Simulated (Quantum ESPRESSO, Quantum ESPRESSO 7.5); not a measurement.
**1T-TaS2, 1 layer: vacuum convergence**

Which setting serves for 1T-TaS2, 1 layer? The runs below step through one kind of setting.

Method: plane-wave DFT, PBE, GBRV ultrasoft pseudopotentials, in Quantum ESPRESSO 7.5.

**1. Set-up**

The cell holds 3 atoms: 2 S and 1 Ta. Cell: a = 3.340 Å, b = 3.340 Å, c = 27.488 Å, α = 90.0°, β = 90.0°, γ = 120.0°. It derives from TaS2. Vacuum lies along c.

Coordinates:

```cif
data_structure
_symmetry_space_group_name_H-M 'P 1'
_symmetry_Int_Tables_number 1
_cell_length_a 3.3400
_cell_length_b 3.3400
_cell_length_c 27.4880
_cell_angle_alpha 90.000
_cell_angle_beta 90.000
_cell_angle_gamma 120.000
_cell_volume 265.56
loop_
_atom_site_label
_atom_site_type_symbol
_atom_site_fract_x
_atom_site_fract_y
_atom_site_fract_z
_atom_site_occupancy
S1 S 0.66667 0.33333 0.43655 1
Ta2 Ta 0.00000 0.00000 0.50000 1
S3 S 0.33333 0.66667 0.56345 1
```

**2. Self-consistent run: 24 Å of vacuum**

The first run is the reference of the series.

Input file c0.in:

```
&control
  prefix = 'c0'
  outdir = './out'
  pseudo_dir = './pseudo'
  calculation = 'scf'
  tprnfor = .true.
/
&system
  ibrav = 0
  nat = 3
  ntyp = 2
  ecutwfc = 40
  ecutrho = 200
  occupations = 'smearing'
  smearing = 'fd'
  degauss = 0.004
  nspin = 2
  starting_magnetization(2) = 0.17
/
&electrons
  conv_thr = 1e-07
  mixing_beta = 0.4
  electron_maxstep = 120
  mixing_mode = 'local-TF'
/
ATOMIC_SPECIES
  S   32.0600  s_pbe_v1.4.uspp.F.UPF
  Ta  180.9479  ta_pbe_v1.uspp.F.UPF
CELL_PARAMETERS angstrom
  3.34000000000000 0.00000000000000 0.00000000000000
  -1.67000000000000 2.89252484864002 0.00000000000000
  0.00000000000000 0.00000000000000 27.48796024442176
ATOMIC_POSITIONS crystal
  S   0.666666666667 0.333333333333 0.436554764097
  Ta  0.000000000000 0.000000000000 0.500000000000
  S   0.333333333333 0.666666666667 0.563445235903
K_POINTS automatic
  12 12 1 0 0 0
```

On the command line:

```console
OMP_NUM_THREADS=1 mpirun -n 4 pw.x -nk 4 -in c0.in > c0.out
```

The program printed:

```text
Program PWSCF v.7.5 starts
[citation notice left out]

     Parallel version (MPI & OpenMP), running on       4 processor cores
     Number of MPI processes:                 4
     Threads/MPI process:                     1

     MPI processes distributed on     1 nodes
[...]
Current dimensions of program PWSCF are:
     Max number of different atomic species (ntypx) = 10
     Max number of k-points (npk) =  40000
     Max angular momentum in pseudopotentials (lmaxx) =  4
     Message from routine setup:
     using ibrav=0 with symmetry is DISCOURAGED, use correct ibrav instead

     K-points division:     npool     =       4
     Subspace diagonalization in iterative solution of the eigenvalue problem:
     a serial algorithm will be used

     G-vector sticks info
     --------------------
     sticks:   dense  smooth     PW     G-vecs:    dense   smooth      PW
     Sum         559     439    127                85607    61295   10165

     Using Slab Decomposition

     bravais-lattice index     =            0
     lattice parameter (alat)  =       6.3117  a.u.
     unit-cell volume          =    1792.1018 (a.u.)^3
     number of atoms/cell      =            3
     number of atomic types    =            2
     number of electrons       =        25.00
     number of Kohn-Sham states=           17
     kinetic-energy cutoff     =      40.0000  Ry
     charge density cutoff     =     200.0000  Ry
     scf convergence threshold =      1.0E-07
     mixing beta               =       0.4000
     number of iterations used =            8  local-TF  mixing
     Exchange-correlation= SLA  PW   PBE  PBE
                           (   1   4   3   4   0   0   0)

     celldm(1)=   6.311685  celldm(2)=   0.000000  celldm(3)=   0.000000
     celldm(4)=   0.000000  celldm(5)=   0.000000  celldm(6)=   0.000000

     crystal axes: (cart. coord. in units of alat)
               a(1) = (   1.000000   0.000000   0.000000 )
               a(2) = (  -0.500000   0.866025   0.000000 )
               a(3) = (   0.000000   0.000000   8.229928 )

     reciprocal axes: (cart. coord. in units 2 pi/alat)
               b(1) = (  1.000000  0.577350 -0.000000 )
               b(2) = (  0.000000  1.154701  0.000000 )
               b(3) = (  0.000000 -0.000000  0.121508 )

     PseudoPot. # 1 for S  read from file:
     ./pseudo/s_pbe_v1.4.uspp.F.UPF
     Pseudo is Ultrasoft + core correction, Zval =  6.0
     Generated by new atomic code, or converted to UPF format
     Using radial grid of  907 points,  6 beta functions with:
                l(1) =   0
                l(2) =   0
                l(3) =   1
                l(4) =   1
                l(5) =   2
                l(6) =   2
     Q(r) pseudized with  8 coefficients,  rinner =    1.300   1.300   1.300
                                                       1.300   1.300

     PseudoPot. # 2 for Ta read from file:
     ./pseudo/ta_pbe_v1.uspp.F.UPF
     Pseudo is Ultrasoft + core correction, Zval = 13.0
     Generated by new atomic code, or converted to UPF format
     Using radial grid of  921 points,  7 beta functions with:
                l(1) =   0
                l(2) =   0
                l(3) =   1
                l(4) =   1
                l(5) =   2
                l(6) =   2
                l(7) =   3
     Q(r) pseudized with  6 coefficients,  rinner =    1.300   1.300   1.300
                                                       1.300   1.300   1.300
                                                       1.300

     atomic species   valence    mass     pseudopotential
     S                 6.00    32.06000     S ( 1.00)
     Ta               13.00   180.94790     Ta( 1.00)

     Starting magnetic structure
     atomic species   magnetization
     S               0.000
     Ta              0.170

     12 Sym. Ops., with inversion, found

   Cartesian axes

     site n.     atom                  positions (alat units)
         1        S      tau(   1) = (   0.5000000   0.2886751   3.5928144  )
         2        Ta     tau(   2) = (   0.0000000   0.0000000   4.1149641  )
         3        S      tau(   3) = (  -0.0000000   0.5773503   4.6371138  )

     number of k points=    19  Fermi-Dirac smearing, width (Ry)=  0.0040
                       cart. coord. in units 2pi/alat
        k(    1) = (   0.0000000   0.0000000   0.0000000), wk =   0.0069444
        k(    2) = (   0.0000000   0.0962250   0.0000000), wk =   0.0416667
        k(    3) = (   0.0000000   0.1924501   0.0000000), wk =   0.0416667
        k(    4) = (   0.0000000   0.2886751   0.0000000), wk =   0.0416667
        k(    5) = (   0.0000000   0.3849002   0.0000000), wk =   0.0416667
        k(    6) = (   0.0000000   0.4811252   0.0000000), wk =   0.0416667
        k(    7) = (   0.0000000  -0.5773503   0.0000000), wk =   0.0208333
        k(    8) = (   0.0833333   0.1443376   0.0000000), wk =   0.0416667
        k(    9) = (   0.0833333   0.2405626   0.0000000), wk =   0.0833333
        k(   10) = (   0.0833333   0.3367877   0.0000000), wk =   0.0833333
[...]
k(   19) = (   0.3333333   0.5773503   0.0000000), wk =   0.0138889

     Dense  grid:    85607 G-vectors     FFT dimensions: (  30,  30, 240)

     Smooth grid:    61295 G-vectors     FFT dimensions: (  25,  25, 216)

     Estimated max dynamical RAM per process >     238.32 MB

     Estimated total dynamical RAM >     827.87 MB
     Generating pointlists ...
     new r_m :   0.3211 (alat units)  2.0267 (a.u.) for type    1
     new r_m :   0.3211 (alat units)  2.0267 (a.u.) for type    2

     Initial potential from superposition of free atoms

     starting charge      24.9988, renormalised to      25.0000

     negative rho (up, down):  5.369E-02 3.804E-02
     Starting wfcs are   21 randomized atomic wfcs

     total cpu time spent up to now is        1.4 secs

     per-process dynamical memory:    93.5 Mb

     Self-consistent Calculation

     iteration #  1     ecut=    40.00 Ry     beta= 0.40
     Davidson diagonalization with overlap
     ethr =  1.00E-02,  avg # of iterations =  2.3

     Threshold (ethr) on eigenvalues was too large:
     Diagonalizing with lowered threshold

     Davidson diagonalization with overlap
     ethr =  9.58E-04,  avg # of iterations =  1.5

     negative rho (up, down):  5.061E-02 4.077E-02

     total cpu time spent up to now is        5.4 secs

     total energy              =    -190.25706171 Ry
     estimated scf accuracy    <       0.23589071 Ry

     total magnetization       =     0.49 Bohr mag/cell
     absolute magnetization    =     0.66 Bohr mag/cell

     iteration #  2     ecut=    40.00 Ry     beta= 0.40
[...]
negative rho (up, down):  4.736E-02 4.476E-02

[...]
total energy              =    -190.25503993 Ry
     estimated scf accuracy    <       0.07615268 Ry

     total magnetization       =     0.40 Bohr mag/cell
     absolute magnetization    =     0.56 Bohr mag/cell

     iteration #  3     ecut=    40.00 Ry     beta= 0.40
[...]
negative rho (up, down):  4.780E-02 4.679E-02

[...]
total energy              =    -190.26300885 Ry
     estimated scf accuracy    <       0.01422791 Ry

     total magnetization       =     0.26 Bohr mag/cell
     absolute magnetization    =     0.39 Bohr mag/cell

     iteration #  4     ecut=    40.00 Ry     beta= 0.40
[...]
negative rho (up, down):  4.728E-02 4.797E-02

[...]
total energy              =    -190.26430068 Ry
     estimated scf accuracy    <       0.00585897 Ry

     total magnetization       =     0.18 Bohr mag/cell
     absolute magnetization    =     0.26 Bohr mag/cell

     iteration #  5     ecut=    40.00 Ry     beta= 0.40
[...]
negative rho (up, down):  4.747E-02 4.755E-02

[...]
total energy              =    -190.26488754 Ry
     estimated scf accuracy    <       0.00094896 Ry

     total magnetization       =     0.11 Bohr mag/cell
     absolute magnetization    =     0.16 Bohr mag/cell

     iteration #  6     ecut=    40.00 Ry     beta= 0.40
[...]
negative rho (up, down):  4.786E-02 4.764E-02

[...]
total energy              =    -190.26502576 Ry
     estimated scf accuracy    <       0.00347329 Ry

     total magnetization       =     0.05 Bohr mag/cell
     absolute magnetization    =     0.07 Bohr mag/cell

     iteration #  7     ecut=    40.00 Ry     beta= 0.40
[...]
negative rho (up, down):  4.752E-02 4.745E-02

[...]
total energy              =    -190.26527780 Ry
     estimated scf accuracy    <       0.00061600 Ry

     total magnetization       =     0.01 Bohr mag/cell
     absolute magnetization    =     0.01 Bohr mag/cell

     iteration #  8     ecut=    40.00 Ry     beta= 0.40
[...]
negative rho (up, down):  4.790E-02 4.790E-02

[...]
total energy              =    -190.26507992 Ry
     estimated scf accuracy    <       0.00066128 Ry

     total magnetization       =    -0.00 Bohr mag/cell
     absolute magnetization    =     0.00 Bohr mag/cell

     iteration #  9     ecut=    40.00 Ry     beta= 0.40
[...]
negative rho (up, down):  4.894E-02 4.899E-02

[...]
total energy              =    -190.26518811 Ry
     estimated scf accuracy    <       0.00023142 Ry

     total magnetization       =    -0.03 Bohr mag/cell
     absolute magnetization    =     0.04 Bohr mag/cell

     iteration # 10     ecut=    40.00 Ry     beta= 0.40
[...]
negative rho (up, down):  4.905E-02 4.901E-02

[...]
total energy              =    -190.26522662 Ry
     estimated scf accuracy    <       0.00005267 Ry

     total magnetization       =    -0.03 Bohr mag/cell
     absolute magnetization    =     0.04 Bohr mag/cell

     iteration # 11     ecut=    40.00 Ry     beta= 0.40
[...]
negative rho (up, down):  4.832E-02 4.823E-02

[...]
total energy              =    -190.26522829 Ry
     estimated scf accuracy    <       0.00003729 Ry

     total magnetization       =    -0.03 Bohr mag/cell
     absolute magnetization    =     0.04 Bohr mag/cell

     iteration # 12     ecut=    40.00 Ry     beta= 0.40
[...]
negative rho (up, down):  4.813E-02 4.810E-02

[...]
total energy              =    -190.26524730 Ry
     estimated scf accuracy    <       0.00000425 Ry

     total magnetization       =    -0.01 Bohr mag/cell
     absolute magnetization    =     0.01 Bohr mag/cell

     iteration # 13     ecut=    40.00 Ry     beta= 0.40
[...]
negative rho (up, down):  4.800E-02 4.801E-02

[...]
total energy              =    -190.26524866 Ry
     estimated scf accuracy    <       0.00000054 Ry

     total magnetization       =    -0.01 Bohr mag/cell
     absolute magnetization    =     0.01 Bohr mag/cell

     iteration # 14     ecut=    40.00 Ry     beta= 0.40
[...]
negative rho (up, down):  4.800E-02 4.800E-02

     Magnetic moment per site  (integrated on atomic sphere of radius R)
     atom   1 (R=0.321)  charge=  4.5571  magn=  0.0001
     atom   2 (R=0.321)  charge=  9.7939  magn= -0.0023
     atom   3 (R=0.321)  charge=  4.5571  magn=  0.0001

[...]
End of self-consistent calculation

 ------ SPIN UP ------------

          k = 0.0000 0.0000 0.0000 (  7629 PWs)   bands (ev):

   -70.8399 -37.1545 -37.1532 -37.1532 -15.8391 -14.8877  -7.8146  -4.5476
    -4.3959  -4.3959  -2.0274  -2.0095  -2.0095  -1.2887  -1.2887   1.5466
     1.5466

          k = 0.0000 0.0962 0.0000 (  7687 PWs)   bands (ev):

   -70.8391 -37.1713 -37.1574 -37.1517 -15.7463 -14.8519  -7.6837  -5.0449
    -4.3539  -4.0478  -2.8157  -2.3636  -1.9057  -1.1167  -0.9549   1.3264
     1.5581

          k = 0.0000 0.1925 0.0000 (  7703 PWs)   bands (ev):

   -70.8369 -37.2198 -37.1691 -37.1432 -15.4822 -14.7501  -7.3191  -5.6075
    -4.2830  -4.1567  -3.8183  -2.8303  -2.0161  -0.9519  -0.5078   1.1299
     1.6319

          k = 0.0000 0.2887 0.0000 (  7689 PWs)   bands (ev):

   -70.8338 -37.2851 -37.1848 -37.1315 -15.0956 -14.5955  -6.8632  -6.0239
    -5.3460  -4.3216  -4.0475  -3.0939  -2.3910  -0.6054  -0.1026   1.3851
     1.7793

          k = 0.0000 0.3849 0.0000 (  7667 PWs)   bands (ev):

   -70.8307 -37.3495 -37.2003 -37.1200 -14.7003 -14.3835  -6.9536  -6.2905
    -5.8183  -4.4944  -4.4308  -3.1551  -2.7710  -0.0002   0.3491   1.9247
     1.9683

          k = 0.0000 0.4811 0.0000 (  7665 PWs)   bands (ev):

   -70.8285 -37.3963 -37.2118 -37.1114 -14.4777 -14.0993  -7.5915  -6.3969
    -5.7442  -4.6585  -4.5732  -3.1576  -3.0064   0.7804   0.8037   2.0136
     2.4093

[...]
the Fermi energy is    -1.9326 ev

!    total energy              =    -190.26524943 Ry
     estimated scf accuracy    <       0.00000005 Ry
     smearing contrib. (-TS)   =      -0.00148709 Ry
     internal energy E=F+TS    =    -190.26376234 Ry

     The total energy is F=E-TS. E is the sum of the following terms:
     one-electron contribution =   -1400.56970249 Ry
     hartree contribution      =     698.66319098 Ry
     xc contribution           =     -58.89349076 Ry
     ewald contribution        =     570.53623993 Ry

     total magnetization       =    -0.00 Bohr mag/cell
     absolute magnetization    =     0.01 Bohr mag/cell

     convergence has been achieved in  14 iterations

     negative rho (up, down):  4.800E-02 4.800E-02

     Forces acting on atoms (cartesian axes, Ry/au):

     atom    1 type  1   force =     0.00000000   -0.00000000    0.09704189
     atom    2 type  2   force =     0.00000000   -0.00000000    0.00000000
     atom    3 type  1   force =    -0.00000000    0.00000000   -0.09704189

     Total force =     0.137238     Total SCF correction =     0.000213

[...]
=------------------------------------------------------------------------------=
   JOB DONE.
=------------------------------------------------------------------------------=
```

It took 37 s on 4 MPI ranks of Arm Neoverse V2, shared host; peak memory 0.99 GiB.

This step gave:

```
free energy             : -2588.6906 eV
energy at zero smearing : -2588.6805 eV
Fermi energy            : -1.933 eV
absolute magnetization  : 0.01 μB
site moments            : 1.00e-4, -0.0023, 1.00e-4 μB
```

The program's own clock; routines nest. Time by routine:

| routine | wall time (s) | calls |
| --- | --- | --- |
| PWSCF | 36.31 | 1 |
| electrons | 34.28 | 1 |
| c_bands | 17.45 | 15 |
| cegterg | 15.05 | 150 |
| h_psi | 11.92 | 472 |
| fftw | 10.4 | 14478 |
| vloc_psi | 9.66 | 472 |
| sum_band | 7.8 | 15 |
| mix_rho | 4.19 | 15 |
| newd | 3.05 | 15 |
| ffts | 2.32 | 1659 |
| v_of_rho | 1.93 | 15 |
| calbec | 1.68 | 662 |
| init_run | 1.29 | 1 |

The run needed 14 iterations to bring the estimated error under 1e-07 Ry; the largest force on any atom, held or free, is 2.50 eV/Å, so this geometry is far from relaxed and its levels are not those of the real material. The starting moments died out.

**3. Potential by pp.x**

The vacuum level is read from the electrostatic potential (plot_num = 11), averaged over planes.

Input file c0.pot.in:

```
&inputpp
  prefix = 'c0'
  outdir = './out'
  filplot = 'c0.pot.dat'
  plot_num = 11
/
```

On the command line:

```console
OMP_NUM_THREADS=1 mpirun -n 4 pp.x -in c0.pot.in > c0.pot.out
```

The program printed:

```text
[banner, memory and clock lines left out]
Program POST-PROC v.7.5 starts

          URL

     ./out/c0.save/

     IMPORTANT: XC functional enforced from input :
     Exchange-correlation= PBE
                           (   1   4   3   4   0   0   0)
     Any further DFT definition will be discarded
     Please, verify this is what you really want

     negative rho (up, down):  4.800E-02 4.800E-02

     Calling punch_plot, plot_num =  11
     Writing data to file  c0.pot.dat
     Message from routine chdens:
     namelist plot not found or invalid, exiting
```

The job ended after 1.1 s (4 MPI ranks; peak memory 0.16 GiB; 4 s of CPU time).

Read from the output:

| Item | Value |
| --- | --- |
| potential in the middle of the vacuum, over the Fermi level | 5.330 eV |

Electrostatic potential energy of an electron; zero at the Fermi level. The potential energy, planar mean by z:

| z (Å) | potential energy, planar mean (eV) |
| --- | --- |
| 0 | 5.33 |
| 1 | 5.33 |
| 2 | 5.33 |
| 3 | 5.33 |
| 4 | 5.33 |
| 5 | 5.33 |
| 6 | 5.33 |
| 7 | 5.33 |
| 8 | 5.33 |
| 9 | 5.33 |
| 10 | 5.25 |
| 11 | 3.44 |
| 12 | -11.5 |
| 13 | -4.78 |
| 14 | -7.06 |
| 15 | -5.97 |
| 16 | -3.24 |
| 17 | 4.96 |
| 18 | 5.31 |
| 19 | 5.33 |
| 20 | 5.33 |
| 21 | 5.33 |
| 22 | 5.33 |
| 23 | 5.33 |
| 24 | 5.33 |
| 25 | 5.33 |
| 26 | 5.33 |
| 27 | 5.33 |

Inside the slab this potential holds the local part of the pseudopotentials, which can be repulsive at the nuclei; only its value in the vacuum has a meaning of its own.

(Continued in part 2 of 3.)

[Logs are printed without paths, hosts, clocks, repeated set-up lines and the standing remarks that a program may print on its own settings, such as how far it seeks lower states.]

[Hosts, paths, dates, database ids (printed as entryN), source tags and the programs' standing remarks are cut or masked in the printed files.]

[Maps of the electrostatic potential energy from the unnamed code leave out the sawtooth potential of an applied field or a dipole correction, so their vacuum need not be flat; planar profiles and work functions include it.]
